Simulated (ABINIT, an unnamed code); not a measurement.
**ZnCdTeSe (zincblende [001] superlattice) (Pmm2): G0W0 on several meshes in ABINIT**

Aim: the GW shift of ZnCdTeSe (zincblende [001] superlattice) (Pmm2) against the k mesh.

Main program and level: ABINIT 10.8.3; LDA and many-body steps on it, plane waves.

The structure was built from a prototype and need not be the compound's stable phase.

## Step 1: Set-up

Symmetry: Pmm2, No. 25, orthorhombic system. The conventional cell has a = 4.207 Å, b = 4.255 Å, c = 6.018 Å, α = 90.00°, β = 90.00°, γ = 90.00°. Nearest to Cd lie 2 Se at 2.61 Å and 2 Te at 2.74 Å. Nearest to Se lie 2 Zn at 2.46 Å and 2 Cd at 2.61 Å. Nearest to Zn lie 2 Se at 2.46 Å and 2 Te at 2.58 Å. Nearest to Te lie 2 Zn at 2.58 Å and 2 Cd at 2.74 Å. It derives from CdSe. Farther neighbours and most contacts between anions are not listed.

The structure was relaxed with LDA. The structure type comes from a generator and need not be one that this composition takes. The runs that relaxed it are not among those shown. Spin-orbit coupling is left out unless a step names it.

## Step 2: Empty states on the mesh, 4×4×2 mesh, 294 bands

This step: ABINIT 10.8.3; DFT, LDA, plane waves, norm-conserving pseudopotentials.

The sums over transitions need many empty states on a uniform mesh; this step solves for them.

run.abi

```
acell 3*1.0 Angstrom
rprim 
  4.255382961394 0.000000000000 0.000000000000
  0.000000000000 4.206841292762 0.000000000000
  0.000000000000 0.000000000000 6.017789076836
ntypat 4
znucl 48 34 30 52
natom 4
typat 1 2 3 4
xred 
  0.000000000000 0.000000000000 0.143895198436
  0.500000000000 0.000000000000 0.394773256950
  0.500000000000 0.500000000000 0.608127872550
  0.000000000000 0.500000000000 0.851553511565
pp_dirpath "pseudos"
pseudos "Cd.upf, Se.upf, Zn.upf, Te.upf"
ecut 48
ngkpt 4 4 2
nshiftk 1
shiftk 0 0 0
kptopt 1
chksymbreak 0
iscf -2
irdden 1
istwfk *1
nband 294
nbdbuf 26
tolwfr 1e-09
nstep 60
prtvol 0
indata_prefix "in"
outdata_prefix "out"
tmpdata_prefix "tmp"
```

Launch:

```bash
$ OMP_NUM_THREADS=1 mpirun -n 4 abinit run.abi > log
```

Numbers of over 12 decimals in the logs are rounded to 6 here.

Log:

```text
.Version 10.8.3 of ABINIT. v10.8.2 released Aug 2026.

 Symmetries : space group Pm m 2 (# 25); Bravais oP (primitive ortho.)
[... echo of the input left out ...]
== DATASET  1 ==================================================================
-   mpi_nproc: 4, omp_nthreads: 1 (-1 if OMP is not activated)

--- !DatasetInfo
iteration_state: {dtset: 1, }
dimensions: {natom: 4, nkpt: 18, mband: 294, nsppol: 1, nspinor: 1, nspden: 1, mpw: 11595, }
cutoff_energies: {ecut:  48.0, pawecutdg:  -1.0, }
[...]
3.41389    3.42957    3.43729    3.45483    3.45871    3.46152    3.47738    3.52047
   3.52873    3.53366    3.54232    3.55245    3.57472    3.57854    3.58252    3.60804
   3.60907    3.61724    3.61992    3.62745    3.66028    3.67444
 prteigrs : prtvol=0 or 1, do not print more k-points.

== END DATASET(S) ==============================================================
================================================================================

 -outvars: echo values of variables after computation  --------
            nband         294
             nkpt          18
          spgroup          25
 [... the other variables as echoed above ...]

 Calculation completed.
```

Wall time 21 min (4 MPI ranks of Arm Neoverse V1, shared host); peak memory 1.3 GiB.

Numbers from this step:

| Property | Result |
| --- | --- |
| gap | 0.4669 eV |
| k of the valence top | 0, 0, 0 |
| k of the conduction bottom | 0, 0, 0 |
| least direct gap | 0.4669 eV |
| k points computed | 18 |
| lowest point of the top converged band, above the valence top | 85.7009 eV |

On this mesh the gap is 0.467 eV.

The density comes from a self-consistent run that is not shown.

## Step 3: Screening, 4×4×2 mesh, 135 bands, screening to 176.9 eV

The RPA dielectric matrix is built and inverted for each q.

This step: RPA screening on LDA, plane waves, norm-conserving pseudopotentials.

run.abi: that of step 2 with these lines changed.

```diff
@@ -22,10 +22,11 @@
 chksymbreak 0
-iscf -2
-irdden 1
 istwfk *1
-nband 294
-nbdbuf 26
-tolwfr 1e-09
-nstep 60
-prtvol 0
+occopt 1
+irdwfk 1
+optdriver 3
+nband 135
+ecuteps 6.5
+inclvkb 2
+awtr 1
+symchi 1
 indata_prefix "in"
```

Log:

```text
.Version 10.8.3 of ABINIT. v10.8.2 released Aug 2026.

 Symmetries : space group Pm m 2 (# 25); Bravais oP (primitive ortho.)
[... echo of the input left out ...]
== DATASET  1 ==================================================================
-   mpi_nproc: 4, omp_nthreads: 1 (-1 if OMP is not activated)

--- !DatasetInfo
iteration_state: {dtset: 1, }
dimensions: {natom: 4, nkpt: 18, mband: 135, nsppol: 1, nspinor: 1, nspden: 1, mpw: 11595, }
cutoff_energies: {ecut:  48.0, pawecutdg:  -1.0, }
electrons: {nelect:   8.80000000E+01, charge:   0.00000000E+00, occopt:   1.00000000E+00, tsmear:   1.00000000E-02, }

 SCREENING: Calculation of the susceptibility and dielectric matrices

 Based on a program developped by R.W. Godby, V. Olevano, G. Onida, and L. Reining.
 Incorporated in ABINIT by V. Olevano, G.-M. Rignanese, and M. Torrent.
.Using double precision arithmetic ; gwpc =  8

[... cell and pseudopotentials left out ...]
--------------------------------------------------------------------------------

 ==== K-mesh for the wavefunctions ====
 Number of points in the irreducible wedge :    18
[... list of points left out ...]
 Together with  4 symmetry operations and time-reversal symmetry
 yields    32 points in the full Brillouin Zone.

 ==== Q-mesh for the screening function ====
 Number of points in the irreducible wedge :    18
[... list of points left out ...]
 Together with  4 symmetry operations and time-reversal symmetry
 yields    32 points in the full Brillouin Zone.

 setmesh: FFT mesh size selected  =    36x   36x   50
          total number of points  =        64800

 vcoul_init : cutoff-mode = AUXILIARY_FUNCTION
 q-points for optical limit:   1
     1)      0.000010    0.000020    0.000030

- screening: taking advantage of time-reversal symmetry
- Maximum band index for partially occupied states nbvw = 44
- Remaining bands to be divided among processors   nbcw = 91
- Number of bands treated by each node ~22

 Number of electrons calculated from density =   88.0000; Expected =   88.0000
 average of density, n =  0.121047
 r_s =    1.2541
 omega_plasma =   33.5608 [eV]

 calculating chi0 at frequencies [eV] :
  1    0.000000E+00    0.000000E+00
  2    0.000000E+00    3.356084E+01

--------------------------------------------------------------------------------
  q-point number  1        q = ( 0.000000, 0.000000, 0.000000) [r.l.u.]
--------------------------------------------------------------------------------
[... chi0 elements left out ...]
 For q-point:  0.000010 0.000020 0.000030
  dielectric constant =  46.8289
  dielectric constant without local fields =  48.7251

  Average fulfillment of the sum rule on Im[epsilon] for q-point    1 :     32.23  [%]
[... wings left out ...]
  q-point number  2        q = ( 0.250000, 0.000000, 0.000000) [r.l.u.]
--------------------------------------------------------------------------------
[... chi0 elements left out ...]
  Average fulfillment of the sum rule on Im[epsilon] for q-point    2 :     38.36  [%]

 [... 16 further q-points ...]
```

The job ended after 15 min (4 MPI ranks; peak memory 6.1 GiB).

Numbers from this step:

```
ε∞ with local fields, on this mesh, along the program's q direction : 46.83
the same without local fields                                       : 48.73
plasma frequency                                                    : 33.56 eV
plane waves in the screening matrix                                 : 585
```

Local fields lower ε∞ by 4 %. On a Γ-centred mesh this coarse the value itself is usually too large, while a short band sum pulls it down.

## Step 4: 4×4×2

The self-energy is evaluated for the states that the input lists, and the levels follow from it, in one-shot runs by the linearised quasiparticle equation.

This step: G0W0 on LDA, plane waves, norm-conserving pseudopotentials.

run.abi: that of step 3 with these lines changed.

```diff
@@ -25,8 +25,15 @@
 irdwfk 1
-optdriver 3
+optdriver 4
 nband 135
+gwcalctyp 0
+ecutsigx 48
+symsigma 1
+nkptgw 1
+kptgw 
+  0.0000000000 0.0000000000 0.0000000000
+bdgw 
+  43 46
 ecuteps 6.5
-inclvkb 2
-awtr 1
-symchi 1
+irdscr 1
+ppmodel 1
 indata_prefix "in"
```

Log:

```text
.Version 10.8.3 of ABINIT. v10.8.2 released Aug 2026.

 Symmetries : space group Pm m 2 (# 25); Bravais oP (primitive ortho.)
[... echo of the input left out ...]
== DATASET  1 ==================================================================
-   mpi_nproc: 4, omp_nthreads: 1 (-1 if OMP is not activated)

--- !DatasetInfo
iteration_state: {dtset: 1, }
dimensions: {natom: 4, nkpt: 18, mband: 135, nsppol: 1, nspinor: 1, nspden: 1, mpw: 11595, }
cutoff_energies: {ecut:  48.0, pawecutdg:  -1.0, }
electrons: {nelect:   8.80000000E+01, charge:   0.00000000E+00, occopt:   1.00000000E+00, tsmear:   1.00000000E-02, }

 SIGMA: Calculation of the GW corrections

 Based on a program developped by R.W. Godby, V. Olevano, G. Onida, and L. Reining.
 Incorporated in ABINIT by V. Olevano, G.-M. Rignanese, and M. Torrent.
.Using double precision arithmetic ; gwpc =  8

[... cell and pseudopotentials left out ...]
--------------------------------------------------------------------------------

 ==== K-mesh for the wavefunctions ====
 Number of points in the irreducible wedge :    18
[... list of points left out ...]
 Together with  4 symmetry operations and time-reversal symmetry
 yields    32 points in the full Brillouin Zone.

 ==== Q-mesh for screening function ====
 Number of points in the irreducible wedge :    18
[... list of points left out ...]
 Together with  4 symmetry operations and time-reversal symmetry
 yields    32 points in the full Brillouin Zone.

 vcoul_init : cutoff-mode = AUXILIARY_FUNCTION
 q-points for optical limit:   1
     1)      0.000010    0.000020    0.000030
 setmesh: FFT mesh size selected  =    54x   50x   72
          total number of points  =       194400

 Number of electrons calculated from density =   88.0000; Expected =   88.0000
 average of density, n =  0.121047
 r_s =    1.2541
 omega_plasma =   33.5608 [eV]

 === KS Band Gaps ===
  >>>> For spin  1
   Minimum direct gap =   0.4671 [eV], located at k-point      :   0.0000  0.0000  0.0000
   Fundamental gap    =   0.4671 [eV], Top of valence bands at :   0.0000  0.0000  0.0000
                                       Bottom of conduction at :   0.0000  0.0000  0.0000
 SIGMA fundamental parameters:
 PLASMON POLE MODEL  1
 number of plane-waves for SigmaX                11551
 number of plane-waves for SigmaC and W            585
 number of plane-waves for wavefunctions         11551
 number of bands                                   135
 number of independent spin polarizations            1
 number of spinorial components                      1
 number of k-points in IBZ                          18
 number of q-points in IBZ                          18
 number of symmetry operations                       4
 number of k-points in BZ                           32
 number of q-points in BZ                           32
 number of frequencies for dSigma/dE                 9
 frequency step for dSigma/dE [eV]                0.25
 number of omega for Sigma on real axis              0
 max omega for Sigma on real axis  [eV]           0.00
 zcut for avoiding poles [eV]                     0.10

 EPSILON^-1 parameters (SCR file):
 dimension of the eps^-1 matrix on file            585
 dimension of the eps^-1 matrix used               585
 number of plane-waves for wavefunctions         11551
 number of bands                                   135
 number of q-points in IBZ                          18
 number of frequencies                               2
 number of real frequencies                          1
 number of imag frequencies                          1

 matrix elements of self-energy operator (all in [eV])

 Perturbative Calculation

--- !SelfEnergy_ee
iteration_state: {dtset: 1, }
kpoint     : [   0.000,    0.000,    0.000, ]
spin       : 1
KS_gap     :    0.467
QP_gap     :    1.289
Delta_QP_KS:    0.822
data: !SigmaeeData |
     Band     E0 <VxcDFT>   SigX SigC(E0)      Z dSigC/dE  Sig(E)    E-E0       E
       43   5.043 -16.021 -17.909   1.986   0.799  -0.252 -15.943   0.078   5.121
       44   5.219 -15.538 -17.355   1.890   0.799  -0.251 -15.480   0.058   5.276
       45   5.686 -13.075  -8.859  -3.132   0.812  -0.232 -12.195   0.880   6.566
       46   7.668 -11.132  -6.979  -3.444   0.814  -0.228 -10.555   0.577   8.245

== END DATASET(S) ==============================================================
================================================================================

 -outvars: echo values of variables after computation  --------
           etotal      0.0000000000E+00
            nband         135
             nkpt          18
          spgroup          25
 [... the other variables as echoed above ...]

 Calculation completed.
```

It took 48 s on 4 MPI ranks; peak memory 4.5 GiB.

Numbers from this step:

| Quantity | Value |
| --- | --- |
| G0W0 gap on the points computed | 1.29 eV |
| starting gap on the mesh | 0.4669 eV |
| k of the valence top | 0, 0, 0 |
| k of the conduction bottom | 0, 0, 0 |
| Z at the valence top | 0.799 |
| Z at the conduction bottom | 0.812 |
| least direct G0W0 gap on the computed points | 1.29 eV |

The gap on the mesh goes from 0.47 eV to 1.29 eV, a correction of +0.82 eV.

## Step 5: Empty states on the mesh, 2×2×2 mesh, 147 bands

This step: DFT, LDA, plane waves, norm-conserving pseudopotentials.

run.abi: that of step 4 with these lines changed.

```diff
@@ -17,3 +17,3 @@
 ecut 48
-ngkpt 4 4 2
+ngkpt 2 2 2
 nshiftk 1
@@ -22,18 +22,10 @@
 chksymbreak 0
+iscf -2
+irdden 1
 istwfk *1
-occopt 1
-irdwfk 1
-optdriver 4
-nband 135
-gwcalctyp 0
-ecutsigx 48
-symsigma 1
-nkptgw 1
-kptgw 
-  0.0000000000 0.0000000000 0.0000000000
-bdgw 
-  43 46
-ecuteps 6.5
-irdscr 1
-ppmodel 1
+nband 147
+nbdbuf 12
+tolwfr 1e-09
+nstep 60
+prtvol 0
 indata_prefix "in"
```

Log:

```text
.Version 10.8.3 of ABINIT. v10.8.2 released Aug 2026.

 Symmetries : space group Pm m 2 (# 25); Bravais oP (primitive ortho.)
[... echo of the input left out ...]
== DATASET  1 ==================================================================
-   mpi_nproc: 4, omp_nthreads: 1 (-1 if OMP is not activated)

--- !DatasetInfo
iteration_state: {dtset: 1, }
dimensions: {natom: 4, nkpt: 8, mband: 147, nsppol: 1, nspinor: 1, nspden: 1, mpw: 11584, }
cutoff_energies: {ecut:  48.0, pawecutdg:  -1.0, }
[...]
1.73336    1.76450    1.77211    1.77243    1.79810    1.81605    1.81761    1.83652
   1.85079    1.85261    1.85948    1.85962    1.90185    1.91832    1.95098    1.95825
   1.96975    1.98342    2.01274
 prteigrs : prtvol=0 or 1, do not print more k-points.

== END DATASET(S) ==============================================================
================================================================================

 -outvars: echo values of variables after computation  --------
            nband         147
             nkpt           8
          spgroup          25
 [... the other variables as echoed above ...]

 Calculation completed.
```

Run time: 2.6 min. Hardware: 4 MPI ranks; peak memory 0.61 GiB; 11 min of CPU time.

Numbers from this step:

```yaml
gap: 0.4669 eV
k_of_the_valence_top: 0, 0, 0
k_of_the_conduction_bottom: 0, 0, 0
least_direct_gap: 0.4669 eV
k_points_computed: 8
lowest_point_of_the_top_converged_band_above_the_valence_top: 44.24 eV
```

On this mesh the gap is 0.467 eV.

## Step 6: Screening, 2×2×2 mesh, 135 bands, screening to 176.9 eV

This step: RPA screening on LDA, plane waves, norm-conserving pseudopotentials.

run.abi: that of step 5 with these lines changed.

```diff
@@ -22,10 +22,11 @@
 chksymbreak 0
-iscf -2
-irdden 1
 istwfk *1
-nband 147
-nbdbuf 12
-tolwfr 1e-09
-nstep 60
-prtvol 0
+occopt 1
+irdwfk 1
+optdriver 3
+nband 135
+ecuteps 6.5
+inclvkb 2
+awtr 1
+symchi 1
 indata_prefix "in"
```

Log:

```text
.Version 10.8.3 of ABINIT. v10.8.2 released Aug 2026.

 Symmetries : space group Pm m 2 (# 25); Bravais oP (primitive ortho.)
[... echo of the input left out ...]
== DATASET  1 ==================================================================
-   mpi_nproc: 4, omp_nthreads: 1 (-1 if OMP is not activated)

--- !DatasetInfo
iteration_state: {dtset: 1, }
dimensions: {natom: 4, nkpt: 8, mband: 135, nsppol: 1, nspinor: 1, nspden: 1, mpw: 11584, }
cutoff_energies: {ecut:  48.0, pawecutdg:  -1.0, }
electrons: {nelect:   8.80000000E+01, charge:   0.00000000E+00, occopt:   1.00000000E+00, tsmear:   1.00000000E-02, }

 SCREENING: Calculation of the susceptibility and dielectric matrices

 Based on a program developped by R.W. Godby, V. Olevano, G. Onida, and L. Reining.
 Incorporated in ABINIT by V. Olevano, G.-M. Rignanese, and M. Torrent.
.Using double precision arithmetic ; gwpc =  8

[... cell and pseudopotentials left out ...]
--------------------------------------------------------------------------------

 ==== K-mesh for the wavefunctions ====
 Number of points in the irreducible wedge :     8
[... list of points left out ...]
 Together with  4 symmetry operations and time-reversal symmetry
 yields     8 points in the full Brillouin Zone.

 ==== Q-mesh for the screening function ====
 Number of points in the irreducible wedge :     8
[... list of points left out ...]
 Together with  4 symmetry operations and time-reversal symmetry
 yields     8 points in the full Brillouin Zone.

 setmesh: FFT mesh size selected  =    36x   36x   50
          total number of points  =        64800

 vcoul_init : cutoff-mode = AUXILIARY_FUNCTION
 q-points for optical limit:   1
     1)      0.000010    0.000020    0.000030

- screening: taking advantage of time-reversal symmetry
- Maximum band index for partially occupied states nbvw = 44
- Remaining bands to be divided among processors   nbcw = 91
- Number of bands treated by each node ~22

 Number of electrons calculated from density =   88.0000; Expected =   88.0000
 average of density, n =  0.121047
 r_s =    1.2541
 omega_plasma =   33.5608 [eV]

 calculating chi0 at frequencies [eV] :
  1    0.000000E+00    0.000000E+00
  2    0.000000E+00    3.356084E+01

--------------------------------------------------------------------------------
  q-point number  1        q = ( 0.000000, 0.000000, 0.000000) [r.l.u.]
--------------------------------------------------------------------------------
[... chi0 elements left out ...]
 For q-point:  0.000010 0.000020 0.000030
  dielectric constant = 153.9749
  dielectric constant without local fields = 172.3027

  Average fulfillment of the sum rule on Im[epsilon] for q-point    1 :     32.22  [%]
[... wings left out ...]
  q-point number  2        q = ( 0.500000, 0.000000, 0.000000) [r.l.u.]
--------------------------------------------------------------------------------
[... chi0 elements left out ...]
  Average fulfillment of the sum rule on Im[epsilon] for q-point    2 :     35.30  [%]

 [... 6 further q-points ...]
```

The job ended after 2.7 min (4 MPI ranks; peak memory 3 GiB).

Numbers from this step:

| Quantity | Value |
| --- | --- |
| ε∞ with local fields, on this mesh, along the program's q direction | 154.0 |
| the same without local fields | 172.3 |
| plasma frequency | 33.56 eV |
| plane waves in the screening matrix | 585 |

[end of part 1 of 2]

[Paths, hosts, dates, memory and timing lines, banners, echoed tables and standing remarks are left out of the program output.]

[Logs are printed without paths, hosts, clocks, repeated set-up lines and the standing remarks that a program may print on its own settings, such as how far it seeks lower states.]

[Runs of the session that timed out or met a known fault of the program may be left out.]

[Hosts, paths, dates, database ids (printed as entryN), source tags and the programs' standing remarks are cut or masked in the printed files.]

[G0W0 gaps are taken among the corrected bands and points alone; a level outside them can change the order at an edge.]

[Where the unnamed code stands beside ABINIT at settings called matched, ABINIT's density can come from a denser mesh and the files from another edition; pairs whose starting gaps differed by over 0.03 eV were left out, so agreement reads better than it is.]
